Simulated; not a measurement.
# SnSe2/SnSe2/SnSe2 (1T multilayer): band gap by G0W0 on PBE, part 2 of 2

Aim: the quasiparticle gap of SnSe2/SnSe2/SnSe2 (1T multilayer), starting from PBE.

PBE, then G0W0 on it, plane waves, PAW. Known limits of the many-body steps: finite bands, screening cutoff and k mesh; no spin-orbit coupling in G0W0; screening cutoff under 40 eV in some runs.

So far. Step 2 (Relaxation): The program's warnings for this run: band table not solved further. Step 3 (Bands along the symmetry lines): Over mesh and path the gap is 0.645 eV, from k = (0.100, 0.100, 0.000) to k = (0.500, 0.000, 0.000). The least direct gap found is 0.927 eV, at k = (0.450, 0.000, 0.000).

In doubt: masses and optical values from hybrid runs of this build are listed as unsure (in some of the runs), which bears on the screening that GW takes from such a start.

**4. G0W0 on the 6×6×1 mesh**

G0W0 replaces the xc potential by a self-energy built once from the orbitals of the start. Levels are corrected in the window of bands that the input names, at points of the mesh.

This step: G0W0 on PBE, plane waves, PAW; PAW set soft_1.

input.yaml

```yaml
crystal:
  lattice:
    - [3.839242857, 0.0, 0.0]
    - [-1.9196214285, 3.3248818455, 0.0]
    - [0.0, 0.0, 53.5]
  atoms:
    - { symbol: Sn, position: [0.0, 0.0, 0.3879636365] }
    - { symbol: Se, position: [0.3333333333, 0.6666666667, 0.4177533485] }
    - { symbol: Se, position: [0.6666666667, 0.3333333333, 0.3581780851] }
    - { symbol: Sn, position: [0.0, 0.0, 0.5] }
    - { symbol: Se, position: [0.3333333333, 0.6666666667, 0.5297559054] }
    - { symbol: Se, position: [0.6666666667, 0.3333333333, 0.4702440946] }
    - { symbol: Sn, position: [0.0, 0.0, 0.6120363635] }
    - { symbol: Se, position: [0.3333333333, 0.6666666667, 0.6418219149] }
    - { symbol: Se, position: [0.6666666667, 0.3333333333, 0.5822466515] }
  periodic: [true, true, false]
kpoints:
  mp_grid: { grid: [6, 6, 1] }
hamiltonian:
  xc: pbe
  pseudopotentials: { kind: paw, paw: { folder: soft_1 } }
scf:
  occupations: { method: fixed }
  convergence: { dr2_threshold: 1.0e-10 }
gw:
  n_empty_bands: 908
  ecut_chi: 70.0
  qp_bands: [v3, c3]
  qp_kpoints: band_edges
  screening: { model: contour_deformation }
```

Command:

```console
> dft run input.yaml --threads 3 --pin off --max-ram 92160MiB --backend cuda --events-out ev --progress --plain --runs-dir out --devices 1 --max-vram 13GiB
```

Numbers of over 12 decimals in the logs are rounded to 6 here.

Output:

```text
GPUs: using 1 of 1 available (devices: 1).
[...]
GPU FFT provider: cuFFT
GPU libraries: cuBLAS 13.8.2, cuFFT 12.4.0, cuSOLVER 12.3.4
Crystal: 9 atoms, lattice volume = 682.929 Å³
Basis set: ecut = 420 eV, 13307 PW (Γ)
Bands: 83, of which v1, the nominal top of the filled ones, is band 69 counted from 1 (68 counted from 0)
Symmetry: 12 space group operations
[...]
k-points: 7 of 36
[...]
GPU buffer pool allocated for 262440 grid points (all kernels)
[...]
SCF iter  13: F=-50890.301561 eV  HF=-50890.301561 eV  |F-HF|=1.27e-9  |Δ(HF+E_count)|=  7.35e-10  Δρ=5.53e-8  dr2=7.03e-11  ethr=1.00e-12  ⟨swp⟩=22.6  Hψ=3842  notcnv=0
SCF 1 converged in 13 iterations: F = -50890.301561 eV  dr2 = 7.03e-11
[...]
the band table was solved once the SCF had ended and its energy, with any forces and stress, was formed, with the checks that follow a solve (2947 applications of the Hamiltonian). They found nothing against the state; the energy, forces and stress were not computed again (output.eigenvalues in the input reference)
[...]
G₀W₀ screening: q 1/7
[... further progress lines ...]
SCF converged after 13 iterations
Free energy (F): -50890.301561 eV
[...]
Internal energy: -50890.301561 eV  (E = F + TS)
E sigma→0 (E₀):  -50890.301561 eV
Fermi energy:    -5.927886 eV
[...]
--- Band table (eV; the first three rows and the last of 7) ---
  k-point 0: bands = [... 65 lower, -6.1021, -6.1021, -6.0415, -6.0415, -4.8005, -4.1707, -3.5981, -2.9386, ... 10 higher]
  k-point 1: bands = [... 65 lower, -6.2105, -6.0395, -6.0069, -5.9279, -4.0158, -3.7966, -3.5913, -2.2521, ... 10 higher]
  k-point 2: bands = [... 65 lower, -6.4762, -6.3350, -6.2463, -6.0733, -4.9679, -4.6278, -4.4039, -1.9794, ... 10 higher]
  k-point 6: bands = [... 65 lower, -6.8673, -6.8673, -6.3428, -6.3428, -4.7622, -4.2438, -3.7310, -1.3037, ... 10 higher]
  ° read free of the cell's end (the report's vacuum.weakly_bound_levels)
--- G₀W₀: contour deformation, 7 samples at zero and on the imaginary axis and 1 off it, 36 q-points, 908 empty bands' worth ---
  eigenvalues of the whole cell's RPA ε∞ on this k-mesh (on a slab, of 1 + 4πα/V) = 1.3007, 5.3938, 5.3938; static W/v taken at q = 0 is 0.314710
  gw.qp_kpoints: band_edges: 7 of 7 stored k-points solved, in 1 pass; an edge of the gap read off the rows below is read off those points alone
    ik  band        ε_KS         Σx   Σc(E_QP)       V_xc       Z   E_QP_lin       E_QP  E_QP is
     0    67     -6.1021   -17.4610     1.6968   -15.4733  0.7105    -6.3965    -6.3930  root
     0    68     -6.0415   -17.4979     1.6615   -15.5573  0.7157    -6.3236    -6.3206  root
     0    69     -6.0415   -17.4979     1.6615   -15.5573  0.7157    -6.3236    -6.3206  root
     0    70     -4.8005   -11.9667    -2.6871   -14.9854  0.7557    -4.4663    -4.4690  root
     0    71     -4.1707   -11.9532    -2.8460   -15.2040  0.7444    -3.7605    -3.7660  root
     0    72     -3.5981   -11.9099    -3.2170   -15.5587  0.7341    -3.1590    -3.1662  root
     1    67     -6.0395   -17.4498     1.7122   -15.4406  0.7119    -6.3400    -6.3365  root
     1    68     -6.0069   -17.2616     1.7494   -15.2231  0.7191    -6.2992    -6.2960  root
     1    69     -5.9279   -17.5281     1.6551   -15.5940  0.7180    -6.2097    -6.2069  root
     1    70     -4.0158   -11.6852    -3.0797   -15.1560  0.7331    -3.6195    -3.6246  root
     1    71     -3.7966   -11.9004    -3.1526   -15.4831  0.7233    -3.3603    -3.3666  root
     1    72     -3.5913   -12.0905    -3.2734   -15.8019  0.7206    -3.1466    -3.1533  root
     2    67     -6.3350   -16.9448     1.8244   -14.8067  0.7109    -6.6536    -6.6487  root
     2    68     -6.2463   -17.3386     1.8103   -15.2115  0.7065    -6.5678    -6.5631  root
     2    69     -6.0733   -17.4610     1.7226   -15.4447  0.7148    -6.3703    -6.3670  root
     2    70     -4.9679   -11.1988    -2.7611   -14.2626  0.7429    -4.6628    -4.6652  root
     2    71     -4.6278   -11.1098    -2.9445   -14.4051  0.7349    -4.2728    -4.2770  root
     2    72     -4.4039   -10.9038    -3.1176   -14.3557  0.7373    -4.0659    -4.0696  root
     3    67     -6.6162   -17.1892     1.9999   -14.8675  0.6951    -6.9425    -6.9381  root
     3    68     -6.3684   -17.3013     1.8657   -15.1116  0.7025    -6.6984    -6.6925  root
     3    69     -6.1759   -17.4300     1.7627   -15.3661  0.7124    -6.4811    -6.4772  root
     3    70     -5.2431   -11.2806    -2.6206   -14.1694  0.7424    -4.9733    -4.9750  root
     3    71     -5.1908   -10.9886    -2.7153   -13.9873  0.7422    -4.9055    -4.9075  root
     3    72     -4.8102   -11.4812    -2.7441   -14.5190  0.7398    -4.5139    -4.5165  root
     4    67     -6.6374   -16.8928     2.0405   -14.4940  0.6979    -7.0029    -6.9957  root
     4    68     -6.1651   -17.2489     1.8161   -15.1199  0.7123    -6.4821    -6.4779  root
     4    69     -6.0198   -17.3331     1.7615   -15.2750  0.7167    -6.3198    -6.3164  root
     4    70     -3.9324   -11.7814    -3.2000   -15.3742  0.7250    -3.5338    -3.5397  root
     4    71     -3.8741   -11.9081    -3.1815   -15.5169  0.7171    -3.4387    -3.4469  root
     4    72     -3.8637   -12.0328    -3.1413   -15.5990  0.7183    -3.4327    -3.4388  root
     5    67     -6.7256   -16.7193     1.9702   -14.4094  0.6921    -7.0716    -7.0653  root
     5    68     -6.3793   -17.0258     1.8417   -14.8729  0.7072    -6.6957    -6.6905  root
     5    69     -6.3270   -17.1821     1.8943   -14.9657  0.7093    -6.6544    -6.6492  root
     5    70     -4.4746   -11.6139    -2.8729   -14.8268  0.7328    -4.1309    -4.1346  root
     5    71     -4.3580   -11.5485    -2.9783   -14.9026  0.7272    -3.9768    -3.9822  root
     5    72     -4.1767   -11.7059    -3.0809   -15.1687  0.7245    -3.7894    -3.7948  root
     6    67     -6.8673   -16.8081     2.1320   -14.3162  0.6845    -7.2343    -7.2272  root
     6    68     -6.3428   -17.1605     1.8798   -14.9643  0.7085    -6.6644    -6.6593  root
     6    69     -6.3428   -17.1605     1.8798   -14.9643  0.7085    -6.6644    -6.6593  root
     6    70     -4.7622   -10.7920    -2.8885   -13.9917  0.7401    -4.4484    -4.4511  root
     6    71     -4.2438   -11.1230    -3.1335   -14.6466  0.7241    -3.8476    -3.8538  root
     6    72     -3.7310   -11.6700    -3.4457   -15.5443  0.7074    -3.2926    -3.3024  root
```

Run time: 63 s. Hardware: 1 × NVIDIA H100 80GB HBM3 (shared by 6 runs) with 3 threads of AMD EPYC 7R13 (Zen 3), shared host; peak memory 3.9 GiB.

This step gave:

```
bands summed                                    : 977
plane waves in the screening matrix             : 955
q-points in the mesh                            : 36
G0W0 gap over the corrected points              : 1.232 eV
k of the valence top                            : 0, 0.1667, 0
k of the conduction bottom                      : 0, -0.5, 0
starting gap on the mesh                        : 0.6848 eV
Z at the valence top                            : 0.7180
Z at the conduction bottom                      : 0.7424
least direct G0W0 gap over the corrected points : 1.502 eV
```

Over all 7 irreducible mesh points the G0W0 gap is 1.232 eV, from k = (0.000, 0.167, 0.000) to k = (0.000, -0.500, 0.000). The PBE gap of this run on the mesh is 0.685 eV. The two states that bound the G0W0 gap lie that far apart at the start, so the correction of the gap is 1.232 − 0.685 = +0.547 eV.

Labels follow the order of the start: v1 is the top filled band, c1 the lowest empty one; levels that stay degenerate share a row, the window can cut a multiplet, doubted levels are not marked in this list, bands outside the window were not corrected, and the list may be a part of the corrected levels. The levels before and after the correction (eV, zero at the valence-band top of each column):

```csv
,conduction bottom,valence top
Kohn-Sham,0.68,0.00
G0W0,1.23,0.00
```

```csv
,level,occupation,energy (eV)
Kohn-Sham,(0 0.167 0) v3,2,-0.112
Kohn-Sham,(0 0.167 0) v2,2,-0.079
Kohn-Sham,(0 0.167 0) v1,2,0.000
Kohn-Sham,(0 0.167 0) c1,0,1.912
Kohn-Sham,(0 0.167 0) c2,0,2.131
Kohn-Sham,(0 0.167 0) c3,0,2.337
Kohn-Sham,(0 -0.5 0) v3,2,-0.688
Kohn-Sham,(0 -0.5 0) v2,2,-0.441
Kohn-Sham,(0 -0.5 0) v1,2,-0.248
Kohn-Sham,(0 -0.5 0) c1,0,0.685
Kohn-Sham,(0 -0.5 0) c2,0,0.737
Kohn-Sham,(0 -0.5 0) c3,0,1.118
G0W0,(0 0.167 0) v3,2,-0.130
G0W0,(0 0.167 0) v2,2,-0.089
G0W0,(0 0.167 0) v1,2,0.000
G0W0,(0 0.167 0) c1,0,2.582
G0W0,(0 0.167 0) c2,0,2.840
G0W0,(0 0.167 0) c3,0,3.054
G0W0,(0 -0.5 0) v3,2,-0.731
G0W0,(0 -0.5 0) v2,2,-0.486
G0W0,(0 -0.5 0) v1,2,-0.270
G0W0,(0 -0.5 0) c1,0,1.232
G0W0,(0 -0.5 0) c2,0,1.299
G0W0,(0 -0.5 0) c3,0,1.690
```

The parts of the quasiparticle energy for the two states that bound the G0W0 gap, in eV on the run's own scale (QP = start + Σx + Σc − Vxc, with Σc at the quasiparticle energy):

```csv
edge,k,band,start,Σx,Σc,Vxc,Z,QP
valence top,"(0.000, 0.167, 0.000)",69,−5.928,−17.528,1.655,−15.594,0.718,−6.207
conduction bottom,"(0.000, -0.500, 0.000)",70,−5.243,−11.281,−2.621,−14.169,0.742,−4.975
```

**5. Spin-orbit coupling in PBE**

This run has two-component orbitals with spin-orbit coupling.

This step: DFT, PBE with spin-orbit coupling, plane waves, PAW; PAW set soft_1.

input.yaml, as its differences from that of step 4:

```diff
@@ -18,13 +18,22 @@
   mp_grid: { grid: [6, 6, 1] }
+  band_path:
+    path:
+      - [0.0, 0.0, 0.0]
+      - [0.5, 0.0, 0.0]
+      - [0.3333333333, 0.3333333333, 0.0]
+      - [0.1, 0.1, 0.0]
+      - [0.45, 0.0, 0.0]
+    npoints: 1
 hamiltonian:
   xc: pbe
-  pseudopotentials: { kind: paw, paw: { folder: soft_1 } }
+  pseudopotentials: { kind: paw_fr, paw: { folder: soft_1 } }
 scf:
-  occupations: { method: fixed }
-  convergence: { dr2_threshold: 1.0e-10 }
-gw:
-  n_empty_bands: 908
-  ecut_chi: 70.0
-  qp_bands: [v3, c3]
-  qp_kpoints: band_edges
-  screening: { model: contour_deformation }
+  occupations: { method: fermi_dirac, width: 0.02 }
+  n_extra_bands: 14
+magnetization:
+  noncollinear: true
+  spin_orbit: true
+output:
+  eigenvalues: true
+  forces: true
+  stress: true
```

Output:

```text
[...]
GPUs: using 1 of 1 available (devices: 1).
[...]
non-collinear run that drives no moment, with spin-orbit: no starting moment large enough to seed its density (crystal.atoms[].spin), no starting occupations that ask for one, no magnetisation constraint and no magnetic field, so the semilocal B_xc is pinned to zero
GPU FFT provider: cuFFT
GPU libraries: cuBLAS 13.8.2, cuFFT 12.4.0, cuSOLVER 12.3.4
Crystal: 9 atoms, lattice volume = 682.929 Å³
Basis set: ecut = 420 eV, 13307 PW (Γ), exchange–correlation on 54×54×720 points (8 copies of the dense FFT grid, shifted against one another)
Bands: 152, of which v1, the nominal top of the filled ones, is band 138 counted from 1 (137 counted from 0)
Symmetry: 12 space group operations + 12 with time reversal
[...]
k-points: 7 of 36
Projection manifold: j_resolved (fully-relativistic pseudo-atomic orbitals)
[...]
GPU buffer pool allocated for 262440 grid points (all kernels)
[...]
SCF iter   1: F=—  HF=-50898.488142 eV  |F-HF|=—  |Δ(HF+E_count)|=         —  Δρ=1.71e-2  dr2=2.97e0  dr2_m=0.00e0 (ungated)  ethr=2.17e-3  |M|=0.00e0 ∫|m|=0.00e0 μB  |m|>n=0.0e0 m-floor=0.0e0 τ_xc=0.0e0  β_m=0.30  ⟨swp⟩=1.7  Hψ=3898  notcnv=0
[...]
spin=Noncollinear: Resta preconditioning applied to the charge; magnetization (m_x, m_y, m_z) channels mix plain (no charge-response kernel on spin).
[...]
site 6: m = (+0.0000, +0.0000, +0.0000) μB, |m| = 0.0000 μB  (R = 1.13 Å)
  site 7: m = (+0.0000, +0.0000, +0.0000) μB, |m| = 0.0000 μB  (R = 1.13 Å)
  site 8: m = (+0.0000, +0.0000, +0.0000) μB, |m| = 0.0000 μB  (R = 1.13 Å)
Free energy (F): -50897.720555 eV
[...]
Internal energy: -50897.720555 eV  (E = F + TS)
E sigma→0 (E₀):  -50897.720555 eV
Entropy (-TS):   -0.000000 eV (-0.000 meV/atom)
Fermi energy:    -5.531914 eV
[...]
--- Forces (eV/Å), atoms counted from 1 ---
  atom   1  Sn     0.00000000     0.00000000    -0.06724259
  atom   2  Se     0.00000000     0.00000000    -0.02168294
  atom   3  Se    -0.00000000    -0.00000000    -0.10180564
  atom   4  Sn     0.00000000     0.00000000     0.00000000
  atom   5  Se     0.00000000     0.00000000    -0.00350724
  atom   6  Se     0.00000000    -0.00000000     0.00350724
  atom   7  Sn     0.00000000    -0.00000000     0.06724259
  atom   8  Se     0.00000000     0.00000000     0.10180564
  atom   9  Se     0.00000000    -0.00000000     0.02168294
  max |Σ_I F_I| component: 1.39e-17 eV/Å
--- 2D stress c σ (N/m, compression-positive) ---
        3.930255       0.000000       0.000000
       -0.000000       3.930255       0.000000
        0.000000       0.000000       0.000000
  P = ½ c Tr σ = 3.9303 N/m
--- Band table (eV; the first three rows and the last of 7) ---
  k-point 0: bands = [... 134 lower, -5.9642, -5.9642, -5.9037, -5.9037, -4.7817, -4.7817, -4.1534, -4.1534, ... 10 higher]
  k-point 1: bands = [... 134 lower, -6.0098, -6.0098, -5.8512, -5.8512, -4.0120, -4.0120, -3.7909, -3.7909, ... 10 higher]
  k-point 2: bands = [... 134 lower, -6.2012, -6.2012, -6.0399, -6.0399, -4.9547, -4.9547, -4.6164, -4.6164, ... 10 higher]
  k-point 6: bands = [... 134 lower, -6.3851, -6.3851, -6.2977, -6.2977, -4.7553, -4.7553, -4.2377, -4.2377, ... 10 higher]
[key lines of the parts left out:]
SCF converged after 10 iterations
Magnetization: |M| = 0.0000 μB,  M = (+0.0000, +0.0000, +0.0000) μB
```

The job ended after 22 s (1 × NVIDIA H100 80GB HBM3 (shared by 6 runs) with 3 threads; peak memory 1.5 GiB).

This step gave:

```
gap                             : 0.6258 eV
valence top at                  : k = (0.000, 0.167, 0.000)
conduction bottom at            : M
least direct gap                : 0.9355 eV
cell height                     : 53.50 Å
thickness between outer atoms   : 15.17 Å
ionisation potential (top face) : 5.851 eV
electron affinity (top face)    : 5.225 eV
```

Over mesh and listed points the gap is 0.626 eV, from k = (0.000, 0.167, 0.000) to k = (0.500, 0.000, 0.000). The least direct gap found is 0.935 eV, at k = (0.450, 0.000, 0.000). PBE+SOC against PBE: 0.626 − 0.645 = −0.019 eV. Mesh, set of files and cutoff are the same, but the valence top lies at another k point, so this need not be the shift of one pair of states. The spin-orbit run sees mesh and listed points alone, so its gap is an upper bound: the coupling can move an edge off these points, and the change over the zone, its sign included where it is small, is not known.

**6. The runs together**

Each gap is the least one over the points named; times are wall times on shared hosts, not benchmarks. A G0W0 time includes the run's own self-consistent start. Runs with listed points see these and the mesh alone, so an edge that moves elsewhere is missed. Rows marked * are further runs, not shown as steps, whose inputs differ from the G0W0 step on the same start in the columns given; solver thresholds can differ too. Symmetry makes (0.500, 0.000, 0.000) and (0.000, -0.500, 0.000) one point.

```csv
level,mesh,"files, cutoff","bands summed, screening",points,gap (eV),valence top,conduction bottom,least direct gap (eV),time
PBE,6×6×1,"soft_1 PAW, 420 eV",-,mesh and path,0.645,"(0.100, 0.100, 0.000)","(0.500, 0.000, 0.000)",0.927,10 s
PBE+SOC,6×6×1,"soft_1 PAW, 420 eV",-,mesh and listed points,0.626,"(0.000, 0.167, 0.000)","(0.500, 0.000, 0.000)",0.935,22 s
G0W0@PBE*,6×6×1,"soft_1 PAW, 420 eV","432, 38 eV",all 7 irreducible mesh points,1.213,"(0.000, 0.167, 0.000)","(0.000, -0.500, 0.000)",1.500,97 s
G0W0@PBE,6×6×1,"soft_1 PAW, 420 eV","977, 70 eV",all 7 irreducible mesh points,1.232,"(0.000, 0.167, 0.000)","(0.000, -0.500, 0.000)",1.502,63 s
```

**7. What came out**

```json
{"PBE gap over mesh and path": "0.645 eV, from k = (0.100, 0.100, 0.000) to k = (0.500, 0.000, 0.000)", "G0W0@PBE gap over all 7 irreducible mesh points": "1.232 eV, from k = (0.000, 0.167, 0.000) to k = (0.000, -0.500, 0.000)", "PBE+SOC gap over mesh and listed points": "0.626 eV", "GW settings": "6×6×1 mesh, 908 empty bands, screening to 70 eV, PAW set soft_1 files", "known limits": "finite bands, screening cutoff and k mesh; no spin-orbit coupling in G0W0; screening cutoff under 40 eV in some runs"}
```

**Reading.** Over all 7 irreducible mesh points the G0W0 gap is 1.232 eV, from k = (0.000, 0.167, 0.000) to k = (0.000, -0.500, 0.000). The PBE gap of this run on the mesh is 0.685 eV. The two states that bound the G0W0 gap lie that far apart at the start, so the correction of the gap is 1.232 − 0.685 = +0.547 eV. The valence state moves by −6.207 − (−5.928) = −0.279 eV and the conduction state by −4.975 − (−5.243) = +0.268 eV, on the run's own scale; with 432 bands the edge states move by +0.019 and +0.547 eV, so the split between the edges depends on the bands and cutoff. Over mesh and path, PBE puts the valence top at k = (0.100, 0.100, 0.000), where no G0W0 correction was computed. The G0W0 gap over the whole zone is therefore not known from this run; at its settings it can only be equal to or under the 1.232 eV found, and no correction is carried over from another point. For the start itself the gap is 0.645 eV over mesh and path and 0.685 eV on the mesh of the G0W0 run. From 432 bands and 38 eV to 977 bands and 70 eV the gap moves by 1.232 − 1.213 = +0.019 eV; bands and screening cutoff rise together, so their parts are not told apart. Two runs can't test a law of convergence, so the limit is not known. G0W0 on other starts in this series, not shown as steps and not all at these settings: 1.590 eV on HSE06 (6×6×1, soft_1 PAW, 491 bands, 42 eV). PBE+SOC against PBE: 0.626 − 0.645 = −0.019 eV. Mesh, set of files and cutoff are the same, but the valence top lies at another k point, so this need not be the shift of one pair of states. The spin-orbit run sees mesh and listed points alone, so its gap is an upper bound: the coupling can move an edge off these points, and the change over the zone, its sign included where it is small, is not known. What spin-orbit coupling does to the G0W0 levels was not computed, so no sum with the G0W0 gap is formed. The G0W0 runs are scalar-relativistic. No pair of G0W0 runs that differ in the mesh alone is shown (6×6×1 is a supercell whose nearest images lie 23 Å apart), so the error from the mesh is not known here. G0W0 is shown with one set of atomic data (soft_1 PAW), so the error from the files is not known here. A screening cutoff under 40 eV is crude: G0W0@PBE with 432 bands at 38 eV.

[Paths, hosts, dates, memory and timing lines, banners, echoed tables and standing remarks are left out of the program output.]

[Logs are printed without paths, hosts, clocks, repeated set-up lines and the standing remarks that a program may print on its own settings, such as how far it seeks lower states.]

[Runs of the session that timed out or met a known fault of the program may be left out.]

[Cells called generated may have been cut or substituted from an entry of the Crystallography Open Database or the Materials Project.]

[Hosts, paths, dates, database ids (printed as entryN), source tags and the programs' standing remarks are cut or masked in the printed files.]
